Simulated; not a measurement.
Entries from a set of simulations; values are calculated unless marked as measured.

```xyz
15
Lattice="4.421 0.000 0.000 2.211 3.829 0.000 0.000 0.000 26.937" Properties=species:S:1:pos:R:3 subject="Slab bands of Cu(111)-(√3×√3)R30°-Sb surface alloy" method="plane-wave DFT, LDA, built-in PAW (and 2 further levels or steps)" program="unnamed code" settings_of_one_run="cutoff 420 eV, 12×12×1 k-mesh, Fermi-Dirac occupations, smearing width 0.05 eV, surface Cu(111)-(√3×√3)R30°-Sb surface alloy, PAW set soft 2" cost="5 runs, 1.9 h in all on 4 threads of Arm Neoverse V1, shared host (the runs of this entry)" notes="The program’s warnings: xc potential rough in thin density. The in-plane lattice is held at a typed value, so part of the relaxation answers the strain against the functional’s own lattice constant. Image-potential states are missing at this level, since the potential falls off too fast in the vacuum." work_function_upper_face="4.52 eV" work_function_lower_face="5.14 eV" largest_split_over_2k_that_stays_linear_in_k="0.157 eV Å"
Cu    0.737    1.276    9.000
Cu    2.948    2.553    9.000
Cu    2.948    0.000    9.000
Cu    0.000    0.000   11.084
Cu    2.211    1.276   11.084
Cu    4.421    2.553   11.084
Cu    1.483    2.553   13.067
Cu    1.469    0.008   13.067
Cu    3.680    1.268   13.067
Cu    0.725    1.296   15.048
Cu    2.971    2.553   15.048
Cu    2.936   -0.020   15.048
Cu    0.000    0.000   17.028
Cu    2.211    1.276   17.028
Sb    4.421    2.553   17.618
```

[Logs are printed without paths, hosts, clocks, repeated set-up lines and the standing remarks that a program may print on its own settings, such as how far it seeks lower states.]

[Hosts, paths, dates, database ids (printed as entryN), source tags and the programs' standing remarks are cut or masked in the printed files.]

[Maps of the electrostatic potential energy from the program leave out the sawtooth potential of an applied field or a dipole correction, so their vacuum need not be flat; planar profiles and work functions include it.]
